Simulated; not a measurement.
# CN on Pd(111): change of the work function, part 3 of 5

Wanted: Δφ(θ) for CN/Pd(111), starting from the bridge site.

Plane-wave DFT, RPBE, built-in PAW (the session's first sound run).

So far, work function, upper face (eV): step 2 (the clean slab) 5.10; step 3 (38 atoms, coverage 0.111 ML, cell 3x3) 6.33.

In doubt: Bader basins on short bonds can need a finer grid, which would bear on Bader charges.

## Step 4: Adsorbate added, k-mesh 6×6×1, coverage 0.25 ML

System of this step: CN/Pd(111). The cell holds 18 atoms: 16 Pd, 1 C and 1 N. Its edges and angles: a = 5.501 Å, b = 5.501 Å, c = 27.762 Å, α = 90.0°, β = 90.0°, γ = 60.0°. Vacuum lies along c.

Another coverage, to see how the dipoles act on each other as their distance changes.

input.yaml

```yaml
crystal:
  lattice:
    - [5.5012907577, 0.0, 0.0]
    - [2.7506453788, 4.7642575497, 0.0]
    - [0.0, 0.0, 27.7620564434]
  atoms:
    - { symbol: Pd, position: [0.0, 0.0, 0.3241834775] }
    - { symbol: Pd, position: [0.1666666667, 0.1666666667, 0.4050813948] }
    - { symbol: Pd, position: [0.3333333333, 0.3333333333, 0.4892895481] }
    - { symbol: Pd, position: [0.0, 0.0, 0.5737862578] }
    - { symbol: Pd, position: [0.0, 0.5, 0.3241834775] }
    - { symbol: Pd, position: [0.1666666667, 0.6666666667, 0.4050813948] }
    - { symbol: Pd, position: [0.3333333333, 0.8333333333, 0.4892895481] }
    - { symbol: Pd, position: [0.0, 0.5, 0.5737862578] }
    - { symbol: Pd, position: [0.5, 0.0, 0.3241834775] }
    - { symbol: Pd, position: [0.6666666667, 0.1666666667, 0.4050813948] }
    - { symbol: Pd, position: [0.8333333333, 0.3333333333, 0.4892895481] }
    - { symbol: Pd, position: [0.5, 0.0, 0.5737862578] }
    - { symbol: Pd, position: [0.5, 0.5, 0.3241834775] }
    - { symbol: Pd, position: [0.6666666667, 0.6666666667, 0.4050813948] }
    - { symbol: Pd, position: [0.8333333333, 0.8333333333, 0.4892895481] }
    - { symbol: Pd, position: [0.5, 0.5, 0.5737862578] }
    - { symbol: C, position: [0.25, 0.0, 0.6333124666] }
    - { symbol: "N", position: [0.25, 0.0, 0.6758165225] }
kpoints:
  mp_grid: { grid: [6, 6, 1] }
hamiltonian:
  xc: rpbe
scf:
  occupations: { method: fermi_dirac, width: 0.1 }
  convergence: { dr2_threshold: 1.0e-08 }
efield:
  axis: 3
  dipole_correction: true
  ramp_position: 0.97
  ramp_width: 0.06
relax:
  f_tol: 0.02
  max_steps: 60
  constraints: [{ sites: [0, 1, 4, 5, 8, 9, 12, 13] }]
output:
  bader: true
  dos: { projected: true, e_range: [-8, 4] }
  write_potential: true
  write_density: true
  volumetric_format: npy
  elf: true
```

Run with:

```bash
$ dft run input.yaml --threads 4 --pin off --max-ram 12288MiB --backend cpu --events-out ev --progress --plain --runs-dir out
```

Numbers of over 12 decimals in the logs are rounded to 6 here.

What it wrote:

```text
[...]
Crystal: 18 atoms, lattice volume = 727.631 Å³
Basis set: ecut = 420 eV, 14163 PW (Γ), exchange–correlation on 80×80×384 points (8 copies of the dense FFT grid, shifted against one another)
Bands: 179, of which v1, the nominal top of the filled ones, is band 149 counted from 1 (148 counted from 0)
Symmetry: 2 space group operations
[...]
k-points: 13 of 36 (time reversal used)
[...]
SCF iter   1: F=—  HF=-112322.800406 eV  |F-HF|=—  |Δ(HF+E_count)|=         —  Δρ=9.70e-3  dr2=4.94e0  ethr=1.77e-3  p=-0.375 e·Å  D=-9.32e-2 V/Å  ΔV_dip=2.59 eV  dr2_dipole=7.57e-1  V_vac-E_F(+/−)=7.53/4.94 eV  ⟨swp⟩=7.2  Hψ=10220  notcnv=0  defer=155
[...]
SCF iter  13: F=-112322.702781 eV  HF=-112322.702781 eV  |F-HF|=1.69e-8  |Δ(HF+E_count)|=   5.89e-8  Δρ=6.36e-7  dr2=5.67e-9  ethr=3.37e-12  p=-0.385 e·Å  D=-9.58e-2 V/Å  ΔV_dip=2.66 eV  dr2_dipole=1.15e-10  V_vac-E_F(+/−)=7.71/5.05 eV  ⟨swp⟩=9.2  Hψ=14163  notcnv=0
SCF 1 converged in 13 iterations: F = -112322.702781 eV  dr2 = 5.67e-9
[...]
relax step   1: F+E_penalty+E_count = -112322.70278105 eV  Δ(F+E_penalty+E_count) = +0.000e0 eV  max|allowed force component| = 1.495e0 eV/Å  Δτ_max = 0.0000 Å  (13 SCF iters, accepted)
[...]
SCF iter  11: F=-112322.752351 eV  HF=-112322.752351 eV  |F-HF|=2.25e-8  |Δ(HF+E_count)|=   8.27e-8  Δρ=6.67e-7  dr2=7.99e-9  ethr=3.37e-12  p=-0.376 e·Å  D=-9.36e-2 V/Å  ΔV_dip=2.60 eV  dr2_dipole=8.07e-10  V_vac-E_F(+/−)=7.65/5.05 eV  ⟨swp⟩=13.8  Hψ=16966  notcnv=0
SCF 2 converged in 11 iterations: F = -112322.752351 eV  dr2 = 7.99e-9
relax step   2: F+E_penalty+E_count = -112322.75235095 eV  Δ(F+E_penalty+E_count) = -4.957e-2 eV  max|allowed force component| = 5.548e-1 eV/Å  Δτ_max = 0.0648 Å  (11 SCF iters, accepted)
SCF iter   1: F=—  HF=-112322.828761 eV  |F-HF|=—  |Δ(HF+E_count)|=         —  Δρ=8.64e-3  dr2=3.09e-1  ethr=1.43e-3  p=-0.376 e·Å  D=-9.36e-2 V/Å  ΔV_dip=2.60 eV  dr2_dipole=2.61e-2  V_vac-E_F(+/−)=7.65/5.05 eV  ⟨swp⟩=3.9  Hψ=5215  notcnv=0  defer=183
[...]
SCF iter  12: F=-112322.755036 eV  HF=-112322.755036 eV  |F-HF|=2.48e-8  |Δ(HF+E_count)|=   4.93e-8  Δρ=5.74e-7  dr2=5.21e-9  ethr=3.37e-12  p=-0.366 e·Å  D=-9.11e-2 V/Å  ΔV_dip=2.53 eV  dr2_dipole=1.37e-10  V_vac-E_F(+/−)=7.58/5.05 eV  ⟨swp⟩=15.0  Hψ=15555  notcnv=0
SCF 3 converged in 12 iterations: F = -112322.755036 eV  dr2 = 5.21e-9
relax step   3: F+E_penalty+E_count = -112322.75503624 eV  Δ(F+E_penalty+E_count) = -2.685e-3 eV  max|allowed force component| = 1.215e0 eV/Å  Δτ_max = 0.1906 Å  (12 SCF iters, accepted)
[...]
relax step   4: F+E_penalty+E_count = -112322.79916862 eV  Δ(F+E_penalty+E_count) = -4.413e-2 eV  max|allowed force component| = 2.691e-1 eV/Å  Δτ_max = 0.2000 Å  (12 SCF iters, accepted)
[...]
relax step   5: F+E_penalty+E_count = -112322.85163212 eV  Δ(F+E_penalty+E_count) = -5.246e-2 eV  max|allowed force component| = 5.944e-1 eV/Å  Δτ_max = 0.1951 Å  (12 SCF iters, accepted)
[...]
relax step   6: F+E_penalty+E_count = -112322.90443264 eV  Δ(F+E_penalty+E_count) = -5.280e-2 eV  max|allowed force component| = 3.935e-1 eV/Å  Δτ_max = 0.2000 Å  (12 SCF iters, accepted)
[...]
relax step   7: F+E_penalty+E_count = -112322.91305190 eV  Δ(F+E_penalty+E_count) = -8.619e-3 eV  max|allowed force component| = 2.157e-1 eV/Å  Δτ_max = 0.1947 Å  (12 SCF iters, accepted)
[...]
relax step   8: F+E_penalty+E_count = -112322.92078432 eV  Δ(F+E_penalty+E_count) = -7.732e-3 eV  max|allowed force component| = 1.333e-1 eV/Å  Δτ_max = 0.0512 Å  (11 SCF iters, accepted)
SCF iter   1: F=—  HF=-112322.920288 eV  |F-HF|=—  |Δ(HF+E_count)|=         —  Δρ=4.10e-4  dr2=8.46e-4  ethr=2.20e-6  p=-0.344 e·Å  D=-8.56e-2 V/Å  ΔV_dip=2.38 eV  dr2_dipole=4.90e-7  V_vac-E_F(+/−)=7.43/5.05 eV  ⟨swp⟩=3.0  Hψ=4214  notcnv=0  defer=123
[...]
SCF iter   8: F=-112322.921111 eV  HF=-112322.921111 eV  |F-HF|=5.27e-8  |Δ(HF+E_count)|=   1.28e-7  Δρ=7.26e-7  dr2=9.15e-9  ethr=3.37e-12  p=-0.344 e·Å  D=-8.56e-2 V/Å  ΔV_dip=2.38 eV  dr2_dipole=7.78e-12  V_vac-E_F(+/−)=7.43/5.05 eV  ⟨swp⟩=12.2  Hψ=16411  notcnv=0
SCF 9 converged in 8 iterations: F = -112322.921111 eV  dr2 = 9.15e-9
relax step   9: F+E_penalty+E_count = -112322.92111110 eV  Δ(F+E_penalty+E_count) = -3.268e-4 eV  max|allowed force component| = 2.415e-3 eV/Å  Δτ_max = 0.0063 Å  (8 SCF iters, accepted)
[...]
WARN: The output density's exchange-correlation potential varies sharply where the density is thin. Do not read a vacuum level from v_tot or v_xc, or from such a field of the output density. On a cell that repeats whose density bears no net charge and no dipole along the vacuum's axis use v_es (v_loc + v_h of the components); under efield.dipole_correction with no amplitude use v_es + v_field, which holds any externa [...]
SCF converged after 8 iterations
Free energy (F): -112322.921111 eV
[...]
Internal energy: -112321.877185 eV  (E = F + TS)
E sigma→0 (E₀):  -112322.399148 eV
Entropy (-TS):   -1.043926 eV (-57.996 meV/atom)
Fermi energy:    2.493836 eV
Dipole field:    D = -0.085559 V/Å  (p = -0.344044 e·Å, saw-weighted, corrected)
Work function:   Φ+ = 7.4282 eV   Φ− = 5.0529 eV
[...]
--- Forces (eV/Å), atoms counted from 1 ---
  atom   1  Pd    -0.00515661    -0.00280162    -0.50526818
  atom   2  Pd     0.00000000    -0.00082297     0.47952854
  atom   3  Pd    -0.00130484     0.00051396    -0.00136333
  atom   4  Pd     0.00059336     0.00063890     0.00090108
  atom   5  Pd    -0.00000000     0.00610340    -0.50522576
  atom   6  Pd    -0.05257132     0.02952685     0.52036570
  atom   7  Pd    -0.00000000     0.00069389    -0.00141485
  atom   8  Pd    -0.00000000     0.00185504     0.00116438
  atom   9  Pd     0.00515661    -0.00280162    -0.50526818
  atom  10  Pd     0.00000000    -0.06133010     0.51933571
  atom  11  Pd     0.00130484     0.00051396    -0.00136333
  atom  12  Pd    -0.00059336     0.00063890     0.00090108
  atom  13  Pd    -0.00000000     0.00017401    -0.52166951
  atom  14  Pd     0.05257132     0.02952685     0.52036570
  atom  15  Pd     0.00000000    -0.00085888    -0.00070979
  atom  16  Pd     0.00000000    -0.00033724     0.00101214
  atom  17  C      0.00000000    -0.00241496     0.00075906
  atom  18  N     -0.00000000     0.00122020    -0.00208213
  max |Σ_I F_I| component: 3.86e-5 eV/Å
--- Band table (eV; the first three rows and the last of 13) ---
  k-point 0: bands = [... 145 lower, 2.6713, 2.7143, 2.7519, 2.7523, 2.8309, 2.8325, 2.8325, 3.4149, ... 26 higher]
  k-point 1: bands = [... 145 lower, 2.5109, 2.5172, 2.5472, 2.6388, 2.6528, 2.6581, 2.8259, 3.3792, ... 26 higher]
  k-point 2: bands = [... 145 lower, 2.2472, 2.3714, 2.4175, 2.4456, 2.4467, 2.6179, 2.6391, 2.6566, ... 26 higher]
  k-point 12: bands = [... 145 lower, 2.2646, 2.2805, 2.3083, 2.3358, 2.3573, 2.4730, 2.4982, 2.9588, ... 26 higher]
--- Relaxed structure (9 steps of the walk, 9 accepted, 0 SCFs on fresh bases) ---
  F+E_penalty+E_count = -112322.92111110 eV   max|allowed force component| = 2.415e-3 eV/Å
  atoms:
    - { symbol: Pd, position: [0.0, 0.0, 0.3241834775] }
    - { symbol: Pd, position: [0.166667, 0.166667, 0.4050813948] }
    - { symbol: Pd, position: [0.333293, 0.332953, 0.489140] }
    - { symbol: Pd, position: [-0.0017868, -0.00234254, 0.575019] }
    - { symbol: Pd, position: [-2.7755575615628914e-17, 0.5, 0.3241834775] }
    - { symbol: Pd, position: [0.166667, 0.6666666667, 0.4050813948] }
    - { symbol: Pd, position: [0.333271, 0.833458, 0.489141] }
    - { symbol: Pd, position: [-0.00174935, 0.503499, 0.575019] }
    - { symbol: Pd, position: [0.500000, 0, 0.3241834775] }
    - { symbol: Pd, position: [0.666667, 0.166667, 0.4050813948] }
    - { symbol: Pd, position: [0.833754, 0.332953, 0.489140] }
    - { symbol: Pd, position: [0.504129, -0.00234254, 0.575019] }
    - { symbol: Pd, position: [0.500000, 0.500000, 0.3241834775] }
    - { symbol: Pd, position: [0.666667, 0.6666666667, 0.4050813948] }
    - { symbol: Pd, position: [0.833437, 0.833126, 0.490467] }
    - { symbol: Pd, position: [0.500174, 0.499652, 0.573140] }
    - { symbol: C, position: [0.166715, 0.166569, 0.625887] }
    - { symbol: N, position: [0.167122, 0.165755, 0.669006] }
--- Bader charges: 18 sites ---
  site symbol  charge [e]  shift [e]
     0     Pd     -0.0280     0.0000
     1     Pd      0.0279     0.0000
     2     Pd      0.0235     0.0000
     3     Pd      0.1033     0.0022
     4     Pd     -0.0280     0.0000
     5     Pd      0.0308     0.0000
     6     Pd      0.0234     0.0000
     7     Pd      0.1034     0.0022
     8     Pd     -0.0280     0.0000
     9     Pd      0.0308     0.0000
    10     Pd      0.0235     0.0000
    11     Pd      0.1033     0.0022
    12     Pd     -0.0238     0.0000
    13     Pd      0.0308     0.0000
    14     Pd     -0.0268     0.0000
    15     Pd      0.0450     0.0000
    16      C      0.5955     0.0026
    17      N     -1.0067     0.0091
  estimated error of the sums over rays = 4.2e-4 e
```

The job ended after 9.6 min (4 threads of Arm Neoverse V1, shared host; peak memory 3.5 GiB; 37 min of CPU time).

Relaxation path:

```tsv
step	energy less that of the first step (eV)	largest force component (eV/Å)
1	0.0000	1.4950
2	-0.0496	0.5548
3	-0.0523	1.2152
4	-0.0964	0.2691
5	-0.1489	0.5944
6	-0.2017	0.3935
7	-0.2103	0.2157
8	-0.2180	0.1333
9	-0.2183	0.0024
```

Forces are held to the 2 operations that the run works with; a distortion that breaks them can't arise in this run.

The atoms that moved most (Å):

```tsv
atom	dx	dy	dz	length
C17	0.000	0.794	-0.206	0.820
N18	0.000	0.790	-0.189	0.812
Pd4	-0.016	-0.011	0.034	0.039
Pd12	0.016	-0.011	0.034	0.039
Pd8	0.000	0.017	0.034	0.038
Pd15	0.000	-0.001	0.033	0.033
Pd16	0.000	-0.002	-0.018	0.018
```

The relaxed structure:

```xyz
18
Lattice="5.5013 0.0000 0.0000 2.7506 4.7643 0.0000 0.0000 0.0000 27.7621" Properties=species:S:1:pos:R:3
Pd    0.0000    0.0000    9.0000
Pd    1.3753    0.7940   11.2459
Pd    2.7494    1.5863   13.5795
Pd   -0.0163   -0.0112   15.9637
Pd    1.3753    2.3821    9.0000
Pd    2.7506    3.1762   11.2459
Pd    4.1260    3.9708   13.5796
Pd    1.3753    2.3988   15.9637
Pd    2.7506    0.0000    9.0000
Pd    4.1260    0.7940   11.2459
Pd    5.5026    1.5863   13.5795
Pd    2.7669   -0.0112   15.9637
Pd    4.1260    2.3821    9.0000
Pd    5.5013    3.1762   11.2459
Pd    6.8766    3.9692   13.6164
Pd    4.1260    2.3805   15.9115
C     1.3753    0.7936   17.3759
N     1.3753    0.7897   18.5730
```

This step gave:

```
energy at zero smearing        : -112322.3991 eV
work function, upper face      : 7.428 eV
work function, lower face      : 5.053 eV
dipole along the normal        : -0.3440 e·Å
step between the vacuum levels : 2.375 eV
```

The density of states has structure finer than the step of the table below, so its rows give means over 0.25 eV, whole bins alone (the curve runs from -8 to 1.98 eV). Peaks (eV: height): -3.460: 63.5, -2.320: 65.2, -2.260: 68.8, -1.500: 74.6, -1.080: 62.9, -0.330: 62.8, -0.240: 74.2.

Density of states against energy, zero at the Fermi level; means over each step:

energy (eV), density of states (states/eV a cell) and a bar:
```
    -7.75        5.6 ###
    -7.50        0.0 
    -7.25        0.0 
    -7.00        0.0 
    -6.75        0.0 
    -6.50        0.0 
    -6.25        0.8 
    -6.00        1.0 #
    -5.75        1.2 #
    -5.50        1.3 #
    -5.25        2.5 #
    -5.00        5.1 ###
    -4.75       18.7 ###########
    -4.50       28.5 #################
    -4.25       36.0 #####################
    -4.00       33.2 ####################
    -3.75       27.0 ################
    -3.50       33.7 ####################
    -3.25       20.9 ############
    -3.00       34.4 ####################
    -2.75       36.0 #####################
    -2.50       29.6 #################
    -2.25       47.6 ############################
    -2.00       31.8 ###################
    -1.75       26.9 ################
    -1.50       37.6 ######################
    -1.25       29.6 #################
    -1.00       37.7 ######################
    -0.75       38.8 #######################
    -0.50       29.0 #################
    -0.25       51.0 ##############################
     0.00       33.9 ####################
     0.25       10.1 ######
     0.50        5.2 ###
     0.75        2.2 #
     1.00        6.0 ####
     1.25        3.3 ##
     1.50        5.7 ###
     1.75        4.3 ###
```

Projected DOS per atom over height of the atomic layer and energy from the Fermi level. Layers: Pd4 Pd4 Pd4 Pd4 C N from below.

Ten even steps from '0' (0.00 states/eV) to '9' (2.93 states/eV), each cell a mean:
```
000000
000000
000000
000100
787501
766701
856801
756701
745601
988812
677604
445415
446623
697432
265352
000010
000000
000000
000000
000000
000000
000081
```
Columns: height of the atomic layer (Å) from 9 to 18.6 (not evenly spaced); rows upwards: energy from the Fermi level (eV) from -7.96 to 1.95.

Electrostatic potential energy in the ca plane at fractional y = 0.166, with atoms of Pd and C and N within 0.2 Å of it. With pseudopotentials it is smooth inside the atoms' cores, unlike the true potential.

Values in eV, 8 rows by 16 columns, each cell a mean:
```
-16   2   2   4  -6 -11   1 -16   2   7   9   9   9   9   9   9
 -3   2 -22  -8   0  -2   4  -3   5   8   9   9   9   9   9   9
  5  -1 -43 -24   4   5   6   4   6   8   9   9   9   9   9   9
 -3   2 -24  -9   1   0   4  -3   5   8   9   9   9   9   9   9
-16   2   2   4  -6 -11   1 -16   2   7   9   9   9   9   9   9
 -3   2 -22  -8   0  -2   4  -3  -7  -7  -2  10   9   9   9   9
  5  -1 -43 -24   4   5   6   3 -31 -42 -27   9  10   9   9   9
 -3   2 -24  -9   1   0   4  -3  -9  -9  -4   9   9   9   9   9
```
Columns run along c (16.0 Å, from fractional 0.31 to 0.89 of the cell; values clipped at the 3rd and 97th percentile), rows up along a (5.5 Å). Atoms in or near the plane, at fractional coordinates: Pd at (0.41, 0.17), Pd at (0.41, 0.67), C at (0.63, 0.17), N at (0.67, 0.17).

Valence density in the ca plane at fractional y = 0.166, with atoms of Pd and C and N within 0.2 Å of it. It is the smooth field of the valence electrons, not physical close to the nuclei.

Ten steps, logarithmic in the rise over the least value, from '0' (0 e/Å³) to '9' (13 e/Å³), each cell a mean:
```
55532222221245542234553211111000000000000000
55432223221245542234553110000000000000000000
34322356532234432123432100000000000000000000
22222589863222221112221100000000000000000000
22223699973222211112221000000000000000000000
22223689963222211112221000000000000000000000
33322467742223321123332100000000000000000000
45432234322234432234543100000000000000000000
56532222221245542235553211000000000000000000
45422234322235532224443222222100000000000000
33322467742223321122333444454310000000000000
22223699963222211112224556666520000000000000
22223699973222211111224556777520000000000000
22222589863222221112233455565420000000000000
44322355532234432123443333333210000000000000
```
Columns run along c (16.0 Å, from fractional 0.31 to 0.89 of the cell), rows up along a (5.5 Å). Atoms in or near the plane, at fractional coordinates: Pd at (0.41, 0.17), Pd at (0.41, 0.67), C at (0.63, 0.17), N at (0.67, 0.17).

ELF in the ca plane at fractional y = 0.166, with atoms of Pd and C and N within 0.2 Å of it. It is the smooth field of the valence electrons, not physical close to the nuclei.

Ten even steps from '0' (0.00) to '9' (0.94), each cell a mean:
```
44321122221234431123432223345653100000000000
34321122221234431123442110112221000000000000
23221234321223321122322100000000000000000000
22222355542222211112222100000000000000000000
22222453442222211112222100000000000000000000
22222454542222211112222100000000000000000000
22222345532222221112222100000000000000000000
33321122221123321123332100001110000000000000
44321122221234431123442111234432100000000000
33321223221223321123332455567765210000000000
22222345532222221112225767778987410000000000
22222454542222211111137637848998520000000000
22222453442222211111138516827998520000000000
22222355542222211111126757868997520000000000
33221234321123321122223566678886310000000000
```
Columns run along c (16.0 Å, from fractional 0.31 to 0.89 of the cell), rows up along a (5.5 Å). Atoms in or near the plane, at fractional coordinates: Pd at (0.41, 0.17), Pd at (0.41, 0.67), C at (0.63, 0.17), N at (0.67, 0.17).

The relaxation took 9 steps and lowered the energy by 0.22 eV; the largest force on the free atoms ends at 0.0024 eV/Å.

By hand: a sheet of dipoles makes a step −p/(ε₀A) in the electron's potential. With e/ε₀ = 180.95 V·Å, p = -0.3440 e·Å and A = 26.21 Å², that is −180.95 × (-0.3440) / 26.21 = +2.375 eV, and the two vacuum levels of the run differ by +2.375 eV.

The covered face has 7.43 eV, +2.33 eV against the clean one; the bare back face has moved by -0.01 eV, a measure of how thin the slab is.

[end of part 3 of 5]

[Logs are printed without paths, hosts, clocks, repeated set-up lines and the standing remarks that a program may print on its own settings, such as how far it seeks lower states.]

[Hosts, paths, dates, database ids (printed as entryN), source tags and the programs' standing remarks are cut or masked in the printed files.]

[Maps of the electrostatic potential energy from the program leave out the sawtooth potential of an applied field or a dipole correction, so their vacuum need not be flat; planar profiles and work functions include it.]

[The density of states shown here was stored with 400 of the rows of the run's finer table, so its peaks can read low, often by over a quarter, or be missed, and its means over a window can be off by a tenth or more.]
